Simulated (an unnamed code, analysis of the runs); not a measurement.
# Conductance against length: trans-(CH=CH)1 chain with isocyanide ends, between Au (111) faces with adatoms, and longer members, part 4 of 5

Wanted: G and thermopower along the series, and a fit against length.

unnamed code; DFT PBE, plane waves, PAW; relaxation of a junction, electrodes held but for their tips (the session's first sound run).

So far, conductance of the junction (G₀): step 3 (the open system, 82 atoms, molecule oligoene 1, isocyanide …) 0.107; step 6 (86 atoms, molecule oligoene 2, isocyanide ends, units 2) 0.0985.

### 8. Relaxing the junction, 90 atoms, molecule oligoene 3, isocyanide ends, units 3

This step: DFT PBE, plane waves, PAW; relaxation of a junction, electrodes held but for their tips (unnamed code).

System of this step: trans-(CH=CH)3 chain with isocyanide ends, between Au (111) faces with adatoms. The cell holds 90 atoms: 74 Au, 8 C, 2 N and 6 H. Its edges and angles: a = 8.825 Å, b = 8.825 Å, c = 35.992 Å, α = 90.0°, β = 90.0°, γ = 60.0°. Electrodes: Au (111) 3x3 face with an adatom; the apex atoms were set 14.712 Å apart; the free molecule is [C-]#[N+]/C=C/C=C/C=C/[N+]#[C-]. Regions: lower lead, 37 atoms (37 Au); bridge, 16 atoms (8 C, 2 N and 6 H); upper lead, 37 atoms (37 Au). The structure is stacked along c, and the current runs across the ab planes.

The bridge and the electrodes' tips relax, while 72 atoms stay at the lead's spacing, so that the ends still repeat as a lead.

File input.yaml:

```yaml
crystal:
  lattice:
    - [8.8246926292, 0.0, 0.0]
    - [4.4123463146, 7.6424079975, 0.0]
    - [0.0, 0.0, 35.9920597148]
  atoms:
    - { symbol: Au, position: [0.722222222, 0.722222222, 0.0] }
    - { symbol: Au, position: [0.722222222, 0.055555556, 0.0] }
    - { symbol: Au, position: [0.722222222, 0.388888889, 0.0] }
    - { symbol: Au, position: [0.055555556, 0.722222222, 0.0] }
    - { symbol: Au, position: [0.055555556, 0.055555556, 0.0] }
    - { symbol: Au, position: [0.055555556, 0.388888889, 0.0] }
    - { symbol: Au, position: [0.388888889, 0.722222222, 0.0] }
    - { symbol: Au, position: [0.388888889, 0.055555556, 0.0] }
    - { symbol: Au, position: [0.388888889, 0.388888889, 0.0] }
    - { symbol: Au, position: [0.833333333, 0.833333333, 0.066730749] }
    - { symbol: Au, position: [0.833333333, 0.166666667, 0.066730749] }
    - { symbol: Au, position: [0.833333333, 0.5, 0.066730749] }
    - { symbol: Au, position: [0.166666667, 0.833333333, 0.066730749] }
    - { symbol: Au, position: [0.166666667, 0.166666667, 0.066730749] }
    - { symbol: Au, position: [0.166666667, 0.5, 0.066730749] }
    - { symbol: Au, position: [0.5, 0.833333333, 0.066730749] }
    - { symbol: Au, position: [0.5, 0.166666667, 0.066730749] }
    - { symbol: Au, position: [0.5, 0.5, 0.066730749] }
    - { symbol: Au, position: [0.944444444, 0.944444444, 0.133461499] }
    - { symbol: Au, position: [0.944444444, 0.277777778, 0.133461499] }
    - { symbol: Au, position: [0.944444444, 0.611111111, 0.133461499] }
    - { symbol: Au, position: [0.277777778, 0.944444444, 0.133461499] }
    - { symbol: Au, position: [0.277777778, 0.277777778, 0.133461499] }
    - { symbol: Au, position: [0.277777778, 0.611111111, 0.133461499] }
    - { symbol: Au, position: [0.611111111, 0.944444444, 0.133461499] }
    - { symbol: Au, position: [0.611111111, 0.277777778, 0.133461499] }
    - { symbol: Au, position: [0.611111111, 0.611111111, 0.133461499] }
    - { symbol: Au, position: [0.055555556, 0.055555556, 0.200192248] }
    - { symbol: Au, position: [0.055555556, 0.388888889, 0.200192248] }
    - { symbol: Au, position: [0.055555556, 0.722222222, 0.200192248] }
    - { symbol: Au, position: [0.388888889, 0.055555556, 0.200192248] }
    - { symbol: Au, position: [0.388888889, 0.388888889, 0.200192248] }
    - { symbol: Au, position: [0.388888889, 0.722222222, 0.200192248] }
    - { symbol: Au, position: [0.722222222, 0.055555556, 0.200192248] }
    - { symbol: Au, position: [0.722222222, 0.388888889, 0.200192248] }
    - { symbol: Au, position: [0.722222222, 0.722222222, 0.200192248] }
    - { symbol: Au, position: [0.5, 0.5, 0.262251845] }
    - { symbol: C, position: [0.443766197, 0.500000285, 0.317090971] }
    - { symbol: "N", position: [0.411425944, 0.50000045, 0.348629141] }
    - { symbol: C, position: [0.369738392, 0.500000628, 0.388114268] }
    - { symbol: C, position: [0.477769313, 0.50000048, 0.414273216] }
    - { symbol: C, position: [0.445428479, 0.500000542, 0.453656735] }
    - { symbol: C, position: [0.554571023, 0.500000542, 0.479612516] }
    - { symbol: C, position: [0.522230251, 0.50000047, 0.518996035] }
    - { symbol: C, position: [0.630261017, 0.500000621, 0.545154984] }
    - { symbol: "N", position: [0.588573635, 0.500000441, 0.584640111] }
    - { symbol: C, position: [0.556233535, 0.50000028, 0.616178281] }
    - { symbol: H, position: [0.250047743, 0.500000864, 0.394921349] }
    - { symbol: H, position: [0.596096421, 0.500000254, 0.405718075] }
    - { symbol: H, position: [0.32673043, 0.500000548, 0.461932092] }
    - { symbol: H, position: [0.67326906, 0.50000056, 0.47133716] }
    - { symbol: H, position: [0.403903371, 0.500000237, 0.527551175] }
    - { symbol: H, position: [0.74995143, 0.500000859, 0.538347904] }
    - { symbol: Au, position: [0.5, 0.5, 0.671017405] }
    - { symbol: Au, position: [0.277777778, 0.277777778, 0.733077002] }
    - { symbol: Au, position: [0.277777778, 0.611111111, 0.733077002] }
    - { symbol: Au, position: [0.277777778, 0.944444444, 0.733077002] }
    - { symbol: Au, position: [0.611111111, 0.277777778, 0.733077002] }
    - { symbol: Au, position: [0.611111111, 0.611111111, 0.733077002] }
    - { symbol: Au, position: [0.611111111, 0.944444444, 0.733077002] }
    - { symbol: Au, position: [0.944444444, 0.277777778, 0.733077002] }
    - { symbol: Au, position: [0.944444444, 0.611111111, 0.733077002] }
    - { symbol: Au, position: [0.944444444, 0.944444444, 0.733077002] }
    - { symbol: Au, position: [0.388888889, 0.388888889, 0.799807752] }
    - { symbol: Au, position: [0.388888889, 0.722222222, 0.799807752] }
    - { symbol: Au, position: [0.388888889, 0.055555556, 0.799807752] }
    - { symbol: Au, position: [0.722222222, 0.388888889, 0.799807752] }
    - { symbol: Au, position: [0.722222222, 0.722222222, 0.799807752] }
    - { symbol: Au, position: [0.722222222, 0.055555556, 0.799807752] }
    - { symbol: Au, position: [0.055555556, 0.388888889, 0.799807752] }
    - { symbol: Au, position: [0.055555556, 0.722222222, 0.799807752] }
    - { symbol: Au, position: [0.055555556, 0.055555556, 0.799807752] }
    - { symbol: Au, position: [0.5, 0.5, 0.866538501] }
    - { symbol: Au, position: [0.5, 0.833333333, 0.866538501] }
    - { symbol: Au, position: [0.5, 0.166666667, 0.866538501] }
    - { symbol: Au, position: [0.833333333, 0.5, 0.866538501] }
    - { symbol: Au, position: [0.833333333, 0.833333333, 0.866538501] }
    - { symbol: Au, position: [0.833333333, 0.166666667, 0.866538501] }
    - { symbol: Au, position: [0.166666667, 0.5, 0.866538501] }
    - { symbol: Au, position: [0.166666667, 0.833333333, 0.866538501] }
    - { symbol: Au, position: [0.166666667, 0.166666667, 0.866538501] }
    - { symbol: Au, position: [0.611111111, 0.611111111, 0.933269251] }
    - { symbol: Au, position: [0.611111111, 0.944444444, 0.933269251] }
    - { symbol: Au, position: [0.611111111, 0.277777778, 0.933269251] }
    - { symbol: Au, position: [0.944444444, 0.611111111, 0.933269251] }
    - { symbol: Au, position: [0.944444444, 0.944444444, 0.933269251] }
    - { symbol: Au, position: [0.944444444, 0.277777778, 0.933269251] }
    - { symbol: Au, position: [0.277777778, 0.611111111, 0.933269251] }
    - { symbol: Au, position: [0.277777778, 0.944444444, 0.933269251] }
    - { symbol: Au, position: [0.277777778, 0.277777778, 0.933269251] }
kpoints:
  mp_grid: { grid: [2, 2, 1] }
scf:
  occupations: { method: fermi_dirac, width: 0.1 }
hamiltonian:
  xc: pbe
relax:
  constraints:
    - { sites: [0, 1, 2, 3, 4, 5, 6, 7, 8, 9, 10, 11, 12, 13, 14, 15, 16, 17, 18, 19, 20, 21, 22, 23, 24, 25, 26, 27, 28, 29, 30, 31, 32, 33, 34, 35, 54, 55, 56, 57, 58, 59, 60, 61, 62, 63, 64, 65, 66, 67, 68, 69, 70, 71, 72, 73, 74, 75, 76, 77, 78, 79, 80, 81, 82, 83, 84, 85, 86, 87, 88, 89] }
  f_tol: 0.05
  max_steps: 35
```

Run with:

```sh
$ dft run input.yaml --threads 16 --pin off --max-ram 61440MiB --backend cuda --events-out ev --progress --plain --runs-dir out --max-vram 78GiB
```

Numbers of over 12 decimals in the logs are rounded to 6 here.

The log of the run:

```text
[...]
SCF 1 converged in 8 iterations: F = -975908.918189 eV  dr2 = 2.35e-5
[...]
SCF 2 converged in 7 iterations: F = -975909.336950 eV  dr2 = 1.09e-5
[...]
SCF 3 converged in 7 iterations: F = -975909.484422 eV  dr2 = 1.20e-5
[...]
SCF 4 converged in 5 iterations: F = -975909.510201 eV  dr2 = 1.84e-5
[...]
SCF 5 converged in 5 iterations: F = -975909.516674 eV  dr2 = 1.20e-6
[...]
- { symbol: H, position: [0.667755, 0.504388, 0.476850] }
    - { symbol: H, position: [0.377874, 0.496334, 0.524834] }
    - { symbol: H, position: [0.714673, 0.505687, 0.545417] }
    - { symbol: Au, position: [0.499932, 0.496809, 0.671377] }
    - { symbol: Au, position: [0.277777778, 0.277778, 0.733077] }
    - { symbol: Au, position: [0.277778, 0.611111, 0.733077] }
[...]
- { symbol: Au, position: [0.944444, 0.277778, 0.933269] }
    - { symbol: Au, position: [0.277778, 0.611111, 0.933269] }
    - { symbol: Au, position: [0.277778, 0.944444, 0.933269] }
    - { symbol: Au, position: [0.277777778, 0.277778, 0.933269] }
[key lines of the parts left out:]
SCF converged after 4 iterations
```

The job ended after 19 s (1 × NVIDIA GB200 with 16 threads of Arm Neoverse V2, shared host; peak memory 2 GiB; 56 s of CPU time).

The steps of the relaxation:

| step | energy less that of the first step (eV) | largest force component (eV/Å) |
| --- | --- | --- |
| 1 | 0.0000 | 3.4585 |
| 2 | -0.4188 | 1.8974 |
| 3 | -0.5662 | 0.5359 |
| 4 | -0.5920 | 0.5250 |
| 5 | -0.5985 | 0.5762 |
| 6 | -0.6045 | 0.1924 |
| 7 | -0.6056 | 0.0299 |
| 8 | -0.6056 | 0.0302 |

The atoms that moved most (Å):

| atom | dx | dy | dz | length |
| --- | --- | --- | --- | --- |
| H48 | 0.286 | -0.043 | -0.254 | 0.385 |
| H53 | -0.286 | 0.043 | 0.254 | 0.385 |
| N46 | -0.357 | 0.005 | 0.014 | 0.357 |
| N39 | 0.357 | -0.005 | -0.014 | 0.357 |
| C40 | 0.313 | -0.017 | -0.142 | 0.344 |
| C45 | -0.313 | 0.017 | 0.142 | 0.344 |
| C47 | -0.295 | -0.004 | 0.041 | 0.298 |
| C38 | 0.295 | 0.004 | -0.041 | 0.298 |

The largest force component on a free atom ends at 0.030 eV/Å, under the limit of 0.05. The apex atoms end 14.74 Å apart, and their nearest bridge atoms lie at 1.96 Å (Au–C) and 1.96 Å (Au–C).

### 9. The open system, 90 atoms, molecule oligoene 3, isocyanide ends, units 3

This step: DFT PBE, plane waves, PAW; transmission of a junction between electrodes (unnamed code).

The transmission is computed for this geometry in the same way.

File input.yaml:

```yaml
crystal:
  lattice:
    - [8.8246926292, 0.0, 0.0]
    - [4.4123463146, 7.6424079975, 0.0]
    - [0.0, 0.0, 35.9920597148]
  atoms:
    - { symbol: Au, position: [0.722222222, 0.722222222, -2.0e-10] }
    - { symbol: Au, position: [0.722222222, 0.055555556, -2.0e-10] }
    - { symbol: Au, position: [0.722222222, 0.388888889, -2.0e-10] }
    - { symbol: Au, position: [0.055555556, 0.722222222, -2.0e-10] }
    - { symbol: Au, position: [0.055555556, 0.055555556, -2.0e-10] }
    - { symbol: Au, position: [0.055555556, 0.388888889, -2.0e-10] }
    - { symbol: Au, position: [0.388888889, 0.722222222, -2.0e-10] }
    - { symbol: Au, position: [0.388888889, 0.055555556, -2.0e-10] }
    - { symbol: Au, position: [0.388888889, 0.388888889, -2.0e-10] }
    - { symbol: Au, position: [0.833333333, 0.833333333, 0.0667307493] }
    - { symbol: Au, position: [0.833333333, 0.166666667, 0.0667307493] }
    - { symbol: Au, position: [0.833333333, 0.5, 0.0667307493] }
    - { symbol: Au, position: [0.166666667, 0.833333333, 0.0667307493] }
    - { symbol: Au, position: [0.166666667, 0.166666667, 0.0667307493] }
    - { symbol: Au, position: [0.166666667, 0.5, 0.0667307493] }
    - { symbol: Au, position: [0.5, 0.833333333, 0.0667307493] }
    - { symbol: Au, position: [0.5, 0.166666667, 0.0667307493] }
    - { symbol: Au, position: [0.5, 0.5, 0.0667307493] }
    - { symbol: Au, position: [0.944444444, 0.944444444, 0.1334614988] }
    - { symbol: Au, position: [0.944444444, 0.277777778, 0.1334614988] }
    - { symbol: Au, position: [0.944444444, 0.611111111, 0.1334614988] }
    - { symbol: Au, position: [0.277777778, 0.944444444, 0.1334614988] }
    - { symbol: Au, position: [0.277777778, 0.277777778, 0.1334614988] }
    - { symbol: Au, position: [0.277777778, 0.611111111, 0.1334614988] }
    - { symbol: Au, position: [0.611111111, 0.944444444, 0.1334614988] }
    - { symbol: Au, position: [0.611111111, 0.277777778, 0.1334614988] }
    - { symbol: Au, position: [0.611111111, 0.611111111, 0.1334614988] }
    - { symbol: Au, position: [0.055555556, 0.055555556, 0.2001922483] }
    - { symbol: Au, position: [0.055555556, 0.388888889, 0.2001922483] }
    - { symbol: Au, position: [0.055555556, 0.722222222, 0.2001922483] }
    - { symbol: Au, position: [0.388888889, 0.055555556, 0.2001922483] }
    - { symbol: Au, position: [0.388888889, 0.388888889, 0.2001922483] }
    - { symbol: Au, position: [0.388888889, 0.722222222, 0.2001922483] }
    - { symbol: Au, position: [0.722222222, 0.055555556, 0.2001922483] }
    - { symbol: Au, position: [0.722222222, 0.388888889, 0.2001922483] }
    - { symbol: Au, position: [0.722222222, 0.722222222, 0.2001922483] }
    - { symbol: Au, position: [0.5000682149, 0.5031908546, 0.2618927395] }
    - { symbol: C, position: [0.476985237, 0.5004638934, 0.3159574423] }
    - { symbol: "N", position: [0.4522095583, 0.4993484109, 0.3482464123] }
    - { symbol: C, position: [0.4063512327, 0.4978067429, 0.3841789557] }
    - { symbol: C, position: [0.5020366738, 0.5003350498, 0.4139356177] }
    - { symbol: C, position: [0.4530363378, 0.498832888, 0.4514674029] }
    - { symbol: C, position: [0.5469636622, 0.501167112, 0.4818018478] }
    - { symbol: C, position: [0.4979633262, 0.4996649502, 0.519333633] }
    - { symbol: C, position: [0.5936487673, 0.5021932571, 0.549090295] }
    - { symbol: "N", position: [0.5477904417, 0.5006515891, 0.5850228384] }
    - { symbol: C, position: [0.523014763, 0.4995361066, 0.6173118084] }
    - { symbol: H, position: [0.2853268173, 0.4943125551, 0.3878519146] }
    - { symbol: H, position: [0.622126357, 0.5036655868, 0.4084348834] }
    - { symbol: H, position: [0.3322452351, 0.495612008, 0.4564188355] }
    - { symbol: H, position: [0.6677547649, 0.504387992, 0.4768504152] }
    - { symbol: H, position: [0.377873643, 0.4963344132, 0.5248343673] }
    - { symbol: H, position: [0.7146731827, 0.5056874449, 0.5454173361] }
    - { symbol: Au, position: [0.4999317851, 0.4968091454, 0.6713765112] }
    - { symbol: Au, position: [0.277777778, 0.277777778, 0.7330770023] }
    - { symbol: Au, position: [0.277777778, 0.611111111, 0.7330770023] }
    - { symbol: Au, position: [0.277777778, 0.944444444, 0.7330770023] }
    - { symbol: Au, position: [0.611111111, 0.277777778, 0.7330770023] }
    - { symbol: Au, position: [0.611111111, 0.611111111, 0.7330770023] }
    - { symbol: Au, position: [0.611111111, 0.944444444, 0.7330770023] }
    - { symbol: Au, position: [0.944444444, 0.277777778, 0.7330770023] }
    - { symbol: Au, position: [0.944444444, 0.611111111, 0.7330770023] }
    - { symbol: Au, position: [0.944444444, 0.944444444, 0.7330770023] }
    - { symbol: Au, position: [0.388888889, 0.388888889, 0.7998077518] }
    - { symbol: Au, position: [0.388888889, 0.722222222, 0.7998077518] }
    - { symbol: Au, position: [0.388888889, 0.055555556, 0.7998077518] }
    - { symbol: Au, position: [0.722222222, 0.388888889, 0.7998077518] }
    - { symbol: Au, position: [0.722222222, 0.722222222, 0.7998077518] }
    - { symbol: Au, position: [0.722222222, 0.055555556, 0.7998077518] }
    - { symbol: Au, position: [0.055555556, 0.388888889, 0.7998077518] }
    - { symbol: Au, position: [0.055555556, 0.722222222, 0.7998077518] }
    - { symbol: Au, position: [0.055555556, 0.055555556, 0.7998077518] }
    - { symbol: Au, position: [0.5, 0.5, 0.8665385013] }
    - { symbol: Au, position: [0.5, 0.833333333, 0.8665385013] }
    - { symbol: Au, position: [0.5, 0.166666667, 0.8665385013] }
    - { symbol: Au, position: [0.833333333, 0.5, 0.8665385013] }
    - { symbol: Au, position: [0.833333333, 0.833333333, 0.8665385013] }
    - { symbol: Au, position: [0.833333333, 0.166666667, 0.8665385013] }
    - { symbol: Au, position: [0.166666667, 0.5, 0.8665385013] }
    - { symbol: Au, position: [0.166666667, 0.833333333, 0.8665385013] }
    - { symbol: Au, position: [0.166666667, 0.166666667, 0.8665385013] }
    - { symbol: Au, position: [0.611111111, 0.611111111, 0.9332692508] }
    - { symbol: Au, position: [0.611111111, 0.944444444, 0.9332692508] }
    - { symbol: Au, position: [0.611111111, 0.277777778, 0.9332692508] }
    - { symbol: Au, position: [0.944444444, 0.611111111, 0.9332692508] }
    - { symbol: Au, position: [0.944444444, 0.944444444, 0.9332692508] }
    - { symbol: Au, position: [0.944444444, 0.277777778, 0.9332692508] }
    - { symbol: Au, position: [0.277777778, 0.611111111, 0.9332692508] }
    - { symbol: Au, position: [0.277777778, 0.944444444, 0.9332692508] }
    - { symbol: Au, position: [0.277777778, 0.277777778, 0.9332692508] }
kpoints:
  mp_grid: { grid: [4, 4, 1] }
scf:
  occupations: { method: fermi_dirac, width: 0.1 }
hamiltonian:
  xc: pbe
output:
  transmission: { leads: [[81, 0]], e_range: [-0.7, 0.7], de: 0.035, kmesh: [4, 4] }
  dos: { projected: true, e_range: [-5, 4] }
  write_potential: true
  write_density: true
  volumetric_format: npy
```

The log of the run:

```text
[...]
Crystal: 90 atoms, lattice volume = 2427.373 Å³
Basis set: ecut = 420 eV, 47371 PW (Γ)
Bands: 873, of which v1, the nominal top of the filled ones, is band 727 counted from 1 (726 counted from 0)
Symmetry: 2 space group operations
[...]
k-points: 10 of 16
[...]
transmission: 495 of 550 steps passed
[...]
SCF converged after 11 iterations
[...]
--- Transmission ---
  basis      : 595 plane waves across, 55 finite elements along
  points     : 10, standing for a mesh of 4 x 4
[...]
filled         : 0.6 meV over the level at which it is neutral
    channels       : 7.687500e0 a spin
[...]
junction   : crystal 0 to crystal 0, -0.50 to 33.09 Å
    transmission   : 8.384045e-2 a spin
[...]
resistance     : 8.5876e-2 Ω µm² beyond half of each lead's own
```

Wall time 7.2 min (1 × NVIDIA GB200 with 16 threads); peak memory 20 GiB; 69 min of CPU time.

The conductance is 0.100 G₀; the transmission at the nearest energy alone would give 0.0838 G₀, so T(E) varies within the thermal window. The conductance is 1.0 times that of the last run that gave one. The lead's Hamiltonian steps by 21.5 meV, which the program lets pass, though it counts in the error estimate. The largest term of the program's error estimate is 48 %, from the steps of its leads' Hamiltonians or their offsets.

### 10. Conductance and thermopower from T(E), 90 atoms

This step: Landauer integrals over the computed T(E), interpolated linearly between its energies (analysis of the runs above).

The thermopower is -89.2 μV/K. The Lorenz ratio is 1.28, where the Wiedemann-Franz law gives 1. These values rest on a semilocal level alignment and on the mesh across the current. Moving the level by up to 0.1 eV either way gives -96 to -63 μV/K.

(Part 4 of 5 ends here.)

[Logs are printed without paths, hosts, clocks, repeated set-up lines and the standing remarks that a program may print on its own settings, such as how far it seeks lower states.]

[Hosts, paths, dates, database ids (printed as entryN), source tags and the programs' standing remarks are cut or masked in the printed files.]
